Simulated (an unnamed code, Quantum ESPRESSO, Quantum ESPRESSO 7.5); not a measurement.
**Zr2CO2 MXene, 1 layer against a metal electrode**

Aim: potential against charge for Zr2CO2 MXene, 1 layer facing a metal electrode, and the capacitance that follows.

Main program and level: Quantum ESPRESSO 7.5; plane-wave DFT, PBE, GBRV ultrasoft pseudopotentials (geometry by the unnamed code with PAW datasets; geometry under PBE).

## (1) Starting point

The cell holds 5 atoms: 2 O, 2 Zr and 1 C. Cell: a = 3.289 Å, b = 3.289 Å, c = 20.953 Å, α = 90.0°, β = 90.0°, γ = 120.0°. It derives from Zr2CO2. Vacuum lies along c.

## (2) Relaxation with the unnamed code

The geometry comes first, from a plane-wave PAW code, so that the later runs on this slab share one structure.

Contents of input.yaml:

```yaml
crystal:
  lattice:
    - [3.289, 0.0, 0.0]
    - [-1.6445, 2.848357553, 0.0]
    - [0.0, 0.0, 20.9529467956]
  atoms:
    - { symbol: O, position: [0.3333333333, 0.6666666667, 0.3818078707] }
    - { symbol: Zr, position: [0.6666666667, 0.3333333333, 0.4380635198] }
    - { symbol: C, position: [0.0, 0.0, 0.5] }
    - { symbol: Zr, position: [0.3333333333, 0.6666666667, 0.5619364802] }
    - { symbol: O, position: [0.6666666667, 0.3333333333, 0.6181921293] }
kpoints:
  mp_grid: { grid: [12, 12, 1] }
hamiltonian:
  xc: pbe
scf:
  occupations: { method: fermi_dirac, width: 0.05 }
  convergence: { dr2_threshold: 1.0e-08 }
efield:
  axis: 3
  dipole_correction: true
  ramp_position: 0.97
  ramp_width: 0.04
relax:
  f_tol: 0.01
  cell: { fix: [c, alpha, beta] }
output:
  write_potential: true
  write_density: true
  volumetric_format: npy
```

On the command line:

```sh
$ dft run input.yaml --threads 4 --pin off --max-ram 8192MiB --backend cpu --events-out ev --progress --plain --runs-dir out
```

Numbers of over 12 decimals in the logs are rounded to 6 here.

The program printed:

```text
Warning: relax.cell: scf.convergence.dr2_threshold = 1e-8 eV is looser than the 5e-10 eV advised for a relaxation that steers and ends on the stress (1e-10 eV for each atom of the cell: 5). What an SCF threshold leaves in a stress goes as its square root, and in the free energy as the threshold itself, and one threshold admits the most on a small cell: [figures from the program's tests cut] Set scf.convergence.dr2_threshold to 5e-10 eV or tighter. The threshold is an SCF's pass mark: one that does not reach it within its budget of iterations ends unconverged, or closes short of it on a stop that the run arms, and scf.convergence.dr2_threshold's page says what that costs each kind of run
Engine: dft, x86_64-unknown-linux-gnu
Pseudopotentials: kind: paw
Pseudopotential: O, paw, valence charge 6, recommended cutoff 420 eV (normal), O.paw
Pseudopotential: Zr, paw, valence charge 12, recommended cutoff 420 eV (normal), Zr.paw
Pseudopotential: C, paw, valence charge 4, recommended cutoff 420 eV (normal), C.paw
Functional definition: PBE
  parameter kappa = 0.804
  parameter beta = 0.066725
  exchange = pbe_x(kappa = kappa, mu = beta*pi^2/3)
  correlation = pbe_c(beta = beta)
Crystal: 5 atoms, lattice volume = 196.292 Å³
Basis set: ecut = 420 eV, 3923 PW (Γ), exchange–correlation on 48×48×288 points (8 copies of the dense FFT grid, shifted against one another)
Bands: 25, of which v1, the nominal top of the filled ones, is band 20 counted from 1 (19 counted from 0)
Symmetry: 6 space group operations
k-points: 19 of 144 (time reversal used)
Non-local potential: O, projectors of the file, l = 0: 2, l = 1: 2, l = 2: 1
Non-local potential: Zr, projectors of the file, l = 0: 3, l = 1: 2, l = 2: 2, l = 3: 2
Non-local potential: C, projectors of the file, l = 0: 2, l = 1: 2, l = 2: 1
PAW form: soft (Blöchl's): semilocal exchange-correlation on the pseudo side does not see the compensation charge
PAW one-centre angular grid: O, 110 points (default); XC on 64 Gauss nodes
PAW one-centre angular grid: Zr, 590 points (default); XC on 64 Gauss nodes
PAW one-centre angular grid: C, 110 points (default); XC on 64 Gauss nodes
Initial density: superposition of atomic densities (neutral atoms: chi_scale 0, normalization atom), corrected by the library's trained network
Initial wavefunctions: pseudopotential atomic-orbital guess
Functional: x = pbe(κ = 0.804, μ = 0.219515), c = pbe(β = 0.066725)
SCF iter   1: F=—  HF=-9758.673368 eV  |F-HF|=—  |Δ(HF+E_count)|=         —  Δρ=2.95e-3  dr2=2.24e-2  ethr=1.77e-3  p=0.000 e·Å  D=7.06e-5 V/Å  ΔV_dip=-0.00 eV  dr2_dipole=2.40e-7  V_vac-E_F(+/−)=7.08/7.09 eV  ⟨swp⟩=7.7  Hψ=2461  notcnv=0
efield: sawtooth ramp at fractional position 0.9700 (set: `efield.ramp_position`, or a place that a band, a saddle search or an elastic batch's reference lends), width 0.0400; the density the first Hamiltonian is built on has a dipole p = 0.000 e·Å; the dipole correction subtracts the counter field D = 7.06e-5 V/Å, which shifts the + side's vacuum level by -0.00 eV against the − side's; the planar-averaged density in the ramp window peaks in size at 7.4e-6 e/Å³
preconditioner: auto → none  [insulator: Δε(μ)=0.760 eV  Ē_g=8.987 eV  σ=0.050 eV  W_gap=1.00  n_scr=12 (ndim 8)  ℏωp=13.0 eV  f_vac=0.640  D(μ)=0.00/eV (n_scr^D=0)  ε∞_Penn≈3.1]
SCF iter   2: F=—  HF=-9758.672291 eV  |F-HF|=—  |Δ(HF+E_count)|=   1.08e-3  Δρ=3.02e-3  dr2=2.75e-2  ethr=5.59e-5  p=-0.000 e·Å  D=-2.62e-4 V/Å  ΔV_dip=0.01 eV  dr2_dipole=7.95e-6  V_vac-E_F(+/−)=7.28/7.28 eV  ⟨swp⟩=2.8  Hψ=1087  notcnv=0  defer=10
SCF iter   3: F=—  HF=-9758.670523 eV  |F-HF|=—  |Δ(HF+E_count)|=   1.77e-3  Δρ=2.13e-3  dr2=1.60e-2  ethr=5.59e-5  p=0.001 e·Å  D=7.73e-4 V/Å  ΔV_dip=-0.02 eV  dr2_dipole=5.52e-5  V_vac-E_F(+/−)=7.21/7.23 eV  ⟨swp⟩=2.0  Hψ=778  notcnv=0  defer=10
SCF iter   4: F=—  HF=-9758.668894 eV  |F-HF|=—  |Δ(HF+E_count)|=   1.63e-3  Δρ=7.06e-4  dr2=1.29e-3  ethr=3.99e-5  p=-0.001 e·Å  D=-1.03e-3 V/Å  ΔV_dip=0.02 eV  dr2_dipole=1.10e-4  V_vac-E_F(+/−)=7.29/7.27 eV  ⟨swp⟩=2.0  Hψ=580  notcnv=0  defer=10
SCF iter   5: F=—  HF=-9758.669447 eV  |F-HF|=—  |Δ(HF+E_count)|=   5.52e-4  Δρ=7.15e-4  dr2=4.75e-3  ethr=3.22e-6  p=0.004 e·Å  D=3.82e-3 V/Å  ΔV_dip=-0.08 eV  dr2_dipole=1.40e-3  V_vac-E_F(+/−)=7.26/7.34 eV  ⟨swp⟩=2.8  Hψ=749  notcnv=0  defer=10
SCF iter   6: F=—  HF=-9758.669178 eV  |F-HF|=—  |Δ(HF+E_count)|=   2.68e-4  Δρ=1.78e-4  dr2=1.47e-4  ethr=3.22e-6  p=0.001 e·Å  D=5.40e-4 V/Å  ΔV_dip=-0.01 eV  dr2_dipole=2.96e-5  V_vac-E_F(+/−)=7.30/7.32 eV  ⟨swp⟩=2.0  Hψ=588  notcnv=0  defer=10
SCF iter   7: F=—  HF=-9758.669334 eV  |F-HF|=—  |Δ(HF+E_count)|=   1.56e-4  Δρ=5.57e-5  dr2=8.16e-6  ethr=3.67e-7  p=0.000 e·Å  D=1.15e-4 V/Å  ΔV_dip=-0.00 eV  dr2_dipole=1.29e-6  V_vac-E_F(+/−)=7.32/7.33 eV  ⟨swp⟩=2.1  Hψ=637  notcnv=0  defer=10
SCF iter   8: F=—  HF=-9758.669323 eV  |F-HF|=—  |Δ(HF+E_count)|=   1.07e-5  Δρ=1.31e-5  dr2=4.09e-7  ethr=2.04e-8  p=-0.000 e·Å  D=-9.83e-7 V/Å  ΔV_dip=0.00 eV  dr2_dipole=1.03e-10  V_vac-E_F(+/−)=7.33/7.33 eV  ⟨swp⟩=2.8  Hψ=934  notcnv=0  defer=10
SCF iter   9: F=—  HF=-9758.669324 eV  |F-HF|=—  |Δ(HF+E_count)|=   6.16e-7  Δρ=1.04e-5  dr2=3.27e-7  ethr=1.02e-9  p=0.000 e·Å  D=9.92e-7 V/Å  ΔV_dip=-0.00 eV  dr2_dipole=1.39e-10  V_vac-E_F(+/−)=7.33/7.33 eV  ⟨swp⟩=3.2  Hψ=1016  notcnv=0  defer=10
SCF iter  10: F=-9758.669324 eV  HF=-9758.669324 eV  |F-HF|=4.52e-9  |Δ(HF+E_count)|=   5.50e-8  Δρ=1.83e-6  dr2=3.63e-9  ethr=2.50e-11  p=-0.000 e·Å  D=-1.11e-6 V/Å  ΔV_dip=0.00 eV  dr2_dipole=5.70e-11  V_vac-E_F(+/−)=7.33/7.33 eV  ⟨swp⟩=9.1  Hψ=3800  notcnv=0
SCF 1 converged in 10 iterations: F = -9758.669324 eV  dr2 = 3.63e-9
  greatest PAW one-centre occupation: 0.995 electrons in one spin orbital (limit 2), on the Zr atom at site 1 (counted from 0), in its partial waves of l = 0
relax step   1: F+E_penalty+E_count = -9758.66932391 eV  Δ(F+E_penalty+E_count) = +0.000e0 eV  max|allowed force component| = 4.986e0 eV/Å  Δτ_max = 0.0000 Å  P = -1.148 GPa  Ω = 196.292 Å³  fix = [c, alpha, beta]  reactions: c -1.319 GPa  (10 SCF iters, accepted)
Crystal: 5 atoms, lattice volume = 197.505 Å³
Basis set: ecut = 420 eV, 3935 PW (Γ), exchange–correlation on 48×48×288 points (8 copies of the dense FFT grid, shifted against one another)
Initial density: handed on by an earlier stage of this run
Initial wavefunctions: those handed on with the density
iter 1 solved again at ethr=1.84e-3 eV; its pass at ethr=3.10e-3 eV (dr2=7.34e-1 eV) is discarded
[...]
relax step   4: F+E_penalty+E_count = -9759.64122328 eV  Δ(F+E_penalty+E_count) = -1.469e-1 eV  max|allowed force component| = 3.024e-1 eV/Å  Δτ_max = 0.1267 Å  P = +0.349 GPa  Ω = 197.155 Å³  energy of the carried Pulay correction = -7.974e-4 eV  fix = [c, alpha, beta]  reactions: c +0.190 GPa  (11 SCF iters, accepted)
[...]
relax step   5: F+E_penalty+E_count = -9759.64499209 eV  Δ(F+E_penalty+E_count) = -3.769e-3 eV  max|allowed force component| = 2.111e-2 eV/Å  Δτ_max = 0.0095 Å  P = +0.013 GPa  Ω = 198.413 Å³  energy of the carried Pulay correction = -1.954e-3 eV  fix = [c, alpha, beta]  reactions: c +0.002 GPa  (9 SCF iters, accepted)
[...]
relax step   6: F+E_penalty+E_count = -9759.64504758 eV  Δ(F+E_penalty+E_count) = -5.549e-5 eV  max|allowed force component| = 2.963e-3 eV/Å  Δτ_max = 0.0012 Å  P = +0.003 GPa  Ω = 198.383 Å³  energy of the carried Pulay correction = -1.927e-3 eV  fix = [c, alpha, beta]  reactions: c -0.014 GPa  (6 SCF iters, accepted)
Initial wavefunctions: pseudopotential atomic-orbital guess (no wavefunctions were taken with the density)
iter 1 solved again at ethr=2.15e-7 eV; its pass at ethr=3.10e-3 eV (dr2=8.62e-5 eV) is discarded
SCF iter   1: F=—  HF=-9759.646884 eV  |F-HF|=—  |Δ(HF+E_count)|=         —  Δρ=6.54e-5  dr2=7.45e-7  ethr=2.15e-7  p=0.000 e·Å  D=1.29e-6 V/Å  ΔV_dip=-0.00 eV  dr2_dipole=1.03e-11  V_vac-E_F(+/−)=4.88/4.88 eV  ⟨swp⟩=4.2  Hψ=3882  notcnv=0
efield: sawtooth ramp at fractional position 0.9700 (set: `efield.ramp_position`, or a place that a band, a saddle search or an elastic batch's reference lends), width 0.0400; the density the first Hamiltonian is built on has a dipole p = 0.000 e·Å; the dipole correction subtracts the counter field D = 1.29e-6 V/Å, which shifts the + side's vacuum level by -0.00 eV against the − side's; the planar-averaged density in the ramp window peaks in size at 9.9e-7 e/Å³
preconditioner: auto → none  [insulator: Δε(μ)=0.965 eV  Ē_g=9.494 eV  σ=0.050 eV  W_gap=1.00  n_scr=12 (ndim 8)  ℏωp=12.9 eV  f_vac=0.650  D(μ)=0.00/eV (n_scr^D=0)  ε∞_Penn≈2.9]
SCF iter   2: F=—  HF=-9759.647078 eV  |F-HF|=—  |Δ(HF+E_count)|=   1.94e-4  Δρ=3.29e-5  dr2=4.66e-7  ethr=1.86e-9  p=0.000 e·Å  D=3.46e-6 V/Å  ΔV_dip=-0.00 eV  dr2_dipole=2.08e-10  V_vac-E_F(+/−)=4.88/4.88 eV  ⟨swp⟩=3.0  Hψ=881  notcnv=0
SCF iter   3: F=—  HF=-9759.647166 eV  |F-HF|=—  |Δ(HF+E_count)|=   8.80e-5  Δρ=2.10e-5  dr2=4.78e-7  ethr=1.16e-9  p=-0.000 e·Å  D=-5.98e-6 V/Å  ΔV_dip=0.00 eV  dr2_dipole=3.65e-9  V_vac-E_F(+/−)=4.88/4.88 eV  ⟨swp⟩=2.3  Hψ=726  notcnv=0
SCF iter   4: F=—  HF=-9759.647212 eV  |F-HF|=—  |Δ(HF+E_count)|=   4.57e-5  Δρ=6.26e-6  dr2=1.63e-7  ethr=1.16e-9  p=0.000 e·Å  D=1.96e-5 V/Å  ΔV_dip=-0.00 eV  dr2_dipole=2.01e-8  V_vac-E_F(+/−)=4.88/4.88 eV  ⟨swp⟩=2.3  Hψ=716  notcnv=0
SCF iter   5: F=—  HF=-9759.647216 eV  |F-HF|=—  |Δ(HF+E_count)|=   4.65e-6  Δρ=2.72e-6  dr2=3.74e-8  ethr=4.09e-10  p=-0.000 e·Å  D=-1.03e-5 V/Å  ΔV_dip=0.00 eV  dr2_dipole=8.91e-9  V_vac-E_F(+/−)=4.88/4.88 eV  ⟨swp⟩=2.1  Hψ=589  notcnv=0
SCF iter   6: F=-9759.647219 eV  HF=-9759.647217 eV  |F-HF|=1.25e-6  |Δ(HF+E_count)|=   1.14e-6  Δρ=1.54e-6  dr2=1.16e-9  ethr=2.50e-11  p=0.000 e·Å  D=1.24e-6 V/Å  ΔV_dip=-0.00 eV  dr2_dipole=1.17e-11  V_vac-E_F(+/−)=4.88/4.88 eV  ⟨swp⟩=9.6  Hψ=3586  notcnv=0
SCF 7 converged in 6 iterations: F = -9759.647219 eV  dr2 = 1.16e-9
relax step   7: F+E_penalty+E_count = -9759.64721864 eV  Δ(F+E_penalty+E_count) = -2.171e-3 eV  max|allowed force component| = 2.758e-3 eV/Å  Δτ_max = 0.0000 Å  P = +0.025 GPa  Ω = 198.383 Å³  fix = [c, alpha, beta]  reactions: c +0.007 GPa  stress off target by 3.31e-2 GPa on what of the cell is left free  SCF on the basis re-selected at this cell (its energy is not comparable with the rows above)  (6 SCF iters)
basis re-selected at this cell: Δ(F+E_penalty+E_count) = -2.171e-3 eV, ΔP = +0.022 GPa vs the last step (what re-selecting the basis moved, of the pressure what is left beyond the Pulay correction that the steps carried, after the strain that the cell walked since its last selection, with what the two solves' SCF thresholds leave and, on support functions, any second-order correction that the steps lacked; it is no m [...]
WARN: The output density's exchange-correlation potential varies sharply where the density is thin. Do not read a vacuum level from v_tot or v_xc, or from such a field of the output density. On a cell that repeats whose density bears no net charge and no dipole along the vacuum's axis use v_es (v_loc + v_h of the components); under efield.dipole_correction with no amplitude use v_es + v_field, which holds any externa [...]
SCF converged after 6 iterations
Free energy (F): -9759.647219 eV
Harris-Foulkes:  -9759.647217 eV  (|F-HF|=1.25e-6)
Internal energy: -9759.647215 eV  (E = F + TS)
E sigma→0 (E₀):  -9759.647217 eV
Entropy (-TS):   -0.000003 eV (-0.001 meV/atom)
Fermi energy:    0.908448 eV
Dipole field:    D = 0.000006 V/Å  (p = 0.000006 e·Å, saw-weighted, corrected)
Work function:   Φ+ = 4.8784 eV   Φ− = 4.8785 eV
Levels:          The Fermi level and band energies are counted from a zero that moves with the ramp; work functions are not
--- Per-component energies (eV) ---
  E_band       = -651.703400
  E_kinetic    = 1107.424102
  E_local      = -29132.335888  (includes V_loc(G=0)·N_el)
  E_nonlocal   = 275.481735
  E_hartree    = 13983.209007
  E_xc         = -522.154595
  E_vxc        = -633.784555  (∫ρ·V_xc dr)
  E_paw        = -6320.446194  (= ΣΔE_a)
  E_vpaw       = -234.915041  (= ΣTr[D̂ρ^β])
  E_aug_tail   = 0.004952  (compensation charges beyond the density's cutoff)
  E_efield     = 0.000000  (sawtooth field / dipole correction)
  E_vefield    = -0.000049  (∫n·V_field dr)
  E_ewald      = 10849.169665
  E_smearing   = -0.000003  (= −TS)
  E_closure    = 0.000000  (closes the sum)
  Σ components = -9759.647219   (vs F -9759.647219, Δ=0.00e0)
--- Forces (eV/Å), atoms counted from 1 ---
  atom   1  O      0.00000000     0.00000000    -0.00275828
  atom   2  Zr     0.00000000     0.00000000     0.00087464
  atom   3  C      0.00000000    -0.00000000     0.00003778
  atom   4  Zr     0.00000000    -0.00000000    -0.00090116
  atom   5  O      0.00000000    -0.00000000     0.00274318
  max |Σ_I F_I| component: 3.83e-6 eV/Å
--- Stress (GPa, compression-positive) ---
        0.033128       0.000000       0.000000
        0.000000       0.033128       0.000000
        0.000000       0.000000       0.007427
  P = ⅓ Tr σ = 0.0246 GPa (0.246 kbar)
--- Band table (eV; the first three rows and the last of 19) ---
  k-point 0: bands = [... 16 lower, -3.6859, -0.7281, 0.4514, 0.4514, 2.2854, 2.2854, 2.7160, 3.6881, ... 1 higher]
  k-point 1: bands = [... 16 lower, -3.5792, -0.6047, -0.0865, 0.1944, 2.2837, 2.6058, 2.8113, 3.7246, ... 1 higher]
  k-point 2: bands = [... 16 lower, -3.3527, -1.0710, -0.4441, -0.2359, 1.9743, 3.1325, 3.2436, 3.9667, ... 1 higher]
  k-point 18: bands = [... 16 lower, -3.1888, -1.8152, -1.7795, -1.7795, 2.5797, 3.4917, 3.4917, 4.3008, ... 1 higher]
--- Relaxed structure (6 steps of the walk, 6 accepted, 1 SCFs on fresh bases) ---
  F+E_penalty+E_count = -9759.64721864 eV   max|allowed force component| = 2.758e-3 eV/Å   (the final SCF, on the basis selected at the relaxed cell)
  cell:  # Å, volume = 198.3834 Å³
    - [3.306472, 1.2931790873893574e-18, 0]
    - [-1.653236, 2.863489, 0]
    - [0, 0, 20.9529467956]
  atoms:
    - { symbol: O, position: [0.333333, 0.666667, 0.389410] }
    - { symbol: Zr, position: [0.666667, 0.333333, 0.433272] }
    - { symbol: C, position: [0, 0, 0.500000] }
    - { symbol: Zr, position: [0.333333, 0.666667, 0.566728] }
    - { symbol: O, position: [0.666667, 0.333333, 0.610590] }
```

It took 28 s on 4 threads of Intel Xeon Platinum 8259CL at 2.50GHz (Skylake/Cascade Lake), shared host; peak memory 0.59 GiB.

The steps of the relaxation:

```tsv
step	energy less that of the first step (eV)	largest force component (eV/Å)	pressure (GPa)	volume (Å³)
1	0.0000	4.9863	-1.15	196.29
2	-0.8012	2.0316	-0.87	197.50
3	-0.8250	0.5067	-0.90	207.19
4	-0.9719	0.3024	0.35	197.16
5	-0.9757	0.0211	0.01	198.41
6	-0.9757	0.0030	0.00	198.38
7*	-0.9779	0.0028	0.02	198.38
```

Relaxation steps marked * repeat the geometry before them on a plane-wave basis chosen anew for their cell, so energy and pressure can jump there.

Forces are held to the 6 operations that the run works with; a distortion that breaks them can't arise in this run.

```tsv
cell as run	before	after	change
a (Å)	3.289	3.306	+0.5 %
b (Å)	3.289	3.306	+0.5 %
```

The atoms that moved most (Å, along periodic axes as changes of fractional coordinates times the final cell, across vacuum about the mean position):

```tsv
atom	dx	dy	dz	length
O1	0.000	0.000	0.159	0.159
O5	0.000	0.000	-0.159	0.159
Zr4	0.000	0.000	0.100	0.100
Zr2	0.000	0.000	-0.100	0.100
```

Final coordinates:

```xyz
5
Lattice="3.3065 0.0000 0.0000 -1.6532 2.8635 0.0000 0.0000 0.0000 20.9529" Properties=species:S:1:pos:R:3
O     0.0000    1.9090    8.1593
Zr    1.6532    0.9545    9.0783
C     0.0000    0.0000   10.4765
Zr    0.0000    1.9090   11.8746
O     1.6532    0.9545   12.7937
```

Numbers from this step:

```
free energy                                                      : -9759.6472 eV
Fermi energy                                                     : 0.9084 eV
gap by band count                                                : 0.9647 eV
symmetry operations                                              : 6
dipole along the normal                                          : 6.43e-6 e·Å
vacuum level at the upper face over a Fermi level inside the gap : 4.878 eV
vacuum level at the lower face over a Fermi level inside the gap : 4.879 eV
```

(Continued in part 2 of 5.)

[Logs are printed without paths, hosts, clocks, repeated set-up lines and the standing remarks that a program may print on its own settings, such as how far it seeks lower states.]

[Hosts, paths, dates, database ids (printed as entryN), source tags and the programs' standing remarks are cut or masked in the printed files.]

[Maps of the electrostatic potential energy from the unnamed code leave out the sawtooth potential of an applied field or a dipole correction, so their vacuum need not be flat; planar profiles and work functions include it.]
